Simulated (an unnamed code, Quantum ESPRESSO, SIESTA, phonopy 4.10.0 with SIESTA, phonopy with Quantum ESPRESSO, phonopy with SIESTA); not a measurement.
# CdH2 (P-3m1): what a setting does to phonons from forces, part 3 of 3

Which setting is enough for the force constants of CdH2 (P-3m1)?

Quantum ESPRESSO 7.5; DFT PBE, plane waves, GBRV ultrasoft pseudopotentials (first level; the others are named where they enter).

So far, highest optical zone-centre mode (no LO-TO term) (cm⁻¹): step 5 (force constants by phonopy, Quantum ESPRESSO PBE (own cell)) 973; step 10 (from forces to phonons, shift 0.001 Å) 925; step 13 (force constants by phonopy, shift 0.005 Å) 948; step 16 (force constants by phonopy, shift 0.05 Å) 939; step 19 (from forces to phonons, shift 0.1 Å) 940.

The structure was built from a prototype and need not be the compound's stable phase.

**22. Force constants by phonopy, shift 0.2 Å**

Level of this step: DFT PBE, numerical atomic orbitals (DZP), PseudoDojo norm-conserving pseudopotentials converted to PSML (phonopy 4.10.0 with SIESTA).

The input, phonons.py:

```python
import numpy as np
import phonopy

ph = phonopy.load('phonopy_disp.yaml', produce_fc=False, is_nac=False)
f = np.load('forces.npy')
ph.forces = f - f.mean(axis=1, keepdims=True)
ph.produce_force_constants()
ph.symmetrize_force_constants()
ph.run_qpoints([[0, 0, 0]])
print('THz', np.round(ph.qpoints.frequencies[0], 3))
ph.set_irreps([0, 0, 0], degeneracy_tolerance=0.05)
ph.show_irreps()
```

Launch:

```bash
> python phonons.py
```

Output:

```text
THz [-3.756 -3.756 -0.    -0.     0.    19.626 25.018 25.018 28.322]

-------------------------------
  Irreducible representations
-------------------------------
q-point: [0. 0. 0.]
Point group: -3m
Point group at q-point: -3m

Original rotation matrices:

     1         2         3         4         5         6
 --------  --------  --------  --------  --------  --------
  1  0  0  -1  0  0   0 -1  0   0  1  0  -1  1  0   1 -1  0
  0  1  0   0 -1  0   1 -1  0  -1  1  0  -1  0  0   1  0  0
  0  0  1   0  0 -1   0  0  1   0  0 -1   0  0  1   0  0 -1

     7         8         9        10        11        12
 --------  --------  --------  --------  --------  --------
[...]
Transformation matrix:

 1.000  0.000  0.000
 0.000  1.000  0.000
 0.000  0.000  1.000

Rotation matrices after transformation matrix:

     E         i        C3        S6        C3        S6
 --------  --------  --------  --------  --------  --------
[...]
C2'       sgd       C2'       sgd       C2'       sgd
 --------  --------  --------  --------  --------  --------
[...]
1  0  0  -1  0  0   0 -1  0   0  1  0  -1  1  0   1 -1  0
  0  0 -1   0  0  1   0  0 -1   0  0  1   0  0 -1   0  0  1

Character table:

  1 (  -3.756): Eu
    ( 2,   0.0) ( 2, 180.0) ( 1, 180.0) ( 1,   0.0) ( 1, 180.0) ( 1,   0.0)
    ( 0,   0.0) ( 0,   0.0) ( 0,   0.0) ( 0,   0.0) ( 0,   0.0) ( 0,   0.0)

  3 (  -0.000): Not found. Try adjusting tolerance value in IRREPS.
    ( 3,   0.0) ( 3, 180.0) ( 0,   0.0) ( 0,   0.0) ( 0,   0.0) ( 0,   0.0)
[...]
6 (  19.626): A2u
[...]
7 (  25.018): Eg
[...]
9 (  28.322): A1g
    ( 1,   0.0) ( 1,   0.0) ( 1,   0.0) ( 1,   0.0) ( 1,   0.0) ( 1,   0.0)
    ( 1,   0.0) ( 1,   0.0) ( 1,   0.0) ( 1,   0.0) ( 1,   0.0) ( 1,   0.0)
```

The highest optical mode goes from 973 cm⁻¹ in the first run to 945 cm⁻¹ in the same cell. An imaginary mode of 125i cm⁻¹ appears.

**23. The two compared: Quantum ESPRESSO PBE GBRV ultrasoft 40 (own cell) and SIESTA PBE DZP, shift 0.2 A**

Modes are paired by rank here, not by symmetry.

Worked out from the results:

```
root-mean-square difference : 252.5 cm⁻¹
largest difference          : 432.4 cm⁻¹
```

Mode numbers are those of the first run; the acoustic modes at Γ are left out. Frequencies side by side, by row:

```
q (reciprocal lattice)  mode  Quantum ESPRESSO PBE GBRV ultrasoft 40 (own cell) (cm⁻¹)  SIESTA PBE DZP, shift 0.2 A (cm⁻¹)
                 0 0 0     4                                                     307.1                              -125.3
                 0 0 0     5                                                     307.1                              -125.3
                 0 0 0     6                                                     742.3                               654.6
                 0 0 0     7                                                     824.6                               834.5
                 0 0 0     8                                                     824.6                               834.5
                 0 0 0     9                                                     972.8                               944.7
```

The largest difference on the solved modes is 432.4 cm⁻¹, 44 % of the first level's highest frequency, between 307 and 125i cm⁻¹ as paired by rank.

**24. All levels side by side**

Results are set side by side.

Optical modes at the zone centre, no LO-TO term. Levels:

```
                                            level  volume (Å³/atom)  highest (cm⁻¹)  median (cm⁻¹)  lowest optical (cm⁻¹)  imaginary modes
Quantum ESPRESSO PBE GBRV ultrasoft 40 (own cell)             13.02           972.8          783.5                  307.1                0
                     SIESTA PBE DZP, shift 0.02 A             13.02           939.2          728.8                 -264.9                2
                    SIESTA PBE DZP, shift 0.001 A             13.02           925.3          721.6                   -174                2
                    SIESTA PBE DZP, shift 0.005 A             13.02           948.1          737.3                 -247.2                2
                     SIESTA PBE DZP, shift 0.05 A             13.02           939.2          726.9                 -274.9                2
                      SIESTA PBE DZP, shift 0.1 A             13.02           940.5          730.4                 -247.3                2
                      SIESTA PBE DZP, shift 0.2 A             13.02           944.7          744.6                 -125.3                2
```

The highest mode spans 925.3 to 972.8 cm⁻¹ over the rows.

**25. Results**

```
space group after relaxation                                                       : P-3m1
highest and lowest optical mode, Quantum ESPRESSO PBE GBRV ultrasoft 40 (own cell) : 973 and 307 cm⁻¹
highest and lowest optical mode, SIESTA PBE DZP, shift 0.02 A                      : 939 and -265 cm⁻¹
highest and lowest optical mode, SIESTA PBE DZP, shift 0.001 A                     : 925 and -174 cm⁻¹
highest and lowest optical mode, SIESTA PBE DZP, shift 0.005 A                     : 948 and -247 cm⁻¹
highest and lowest optical mode, SIESTA PBE DZP, shift 0.05 A                      : 939 and -275 cm⁻¹
highest and lowest optical mode, SIESTA PBE DZP, shift 0.1 A                       : 940 and -247 cm⁻¹
highest and lowest optical mode, SIESTA PBE DZP, shift 0.2 A                       : 945 and -125 cm⁻¹
highest optical zone-centre mode (no LO-TO term) (first level)                     : 972.8 cm⁻¹
```

What this shows: Beside shift 0.02 A, shift 0.05 A holds all modes within the tolerance of 10 cm⁻¹, while shift 0.2 A moves one by 139.7 cm⁻¹. Against the plane-wave reference shift 0.02 A misses by 34 % of its highest frequency (root mean square), an offset that the series doesn't resolve (program, basis, potentials). With Quantum ESPRESSO PBE the optical modes of CdH2 at the zone centre run from 307 to 973 cm⁻¹, so it is stable at Γ. Without the LO-TO term the highest polar mode is the transverse one. Only SIESTA PBE DZP, shift 0.02 A, SIESTA PBE DZP, shift 0.001 A, SIESTA PBE DZP, shift 0.005 A, SIESTA PBE DZP, shift 0.05 A, SIESTA PBE DZP, shift 0.1 A and SIESTA PBE DZP, shift 0.2 A have imaginary modes at the zone centre. All members share one cell. Only the limit of small shifts gives harmonic frequencies; anharmonic terms grow as the square of the shift, soonest in soft modes. Linewidths and thermal expansion are left out. The structure is a hypothetical one, built on a prototype.

Measured cost of this study's runs, whether or not they are used above (PBE, CdH2, 3 atoms), all on 2 threads of Intel Xeon Platinum 8559C (Emerald Rapids), shared host:

| program | run | k-mesh | cutoff | basis | supercell | runs | wall time |
| --- | --- | --- | --- | --- | --- | --- | --- |
| unnamed code | SCF | 6×6×4 | 420 eV | – | – | 1 | 1.7 s |

[Host names and launcher messages were left out of these logs when they were recorded.]

[Logs are printed without paths, hosts, clocks, repeated set-up lines and the standing remarks that a program may print on its own settings, such as how far it seeks lower states.]

[Hosts, paths, dates, database ids (printed as entryN), source tags and the programs' standing remarks are cut or masked in the printed files.]
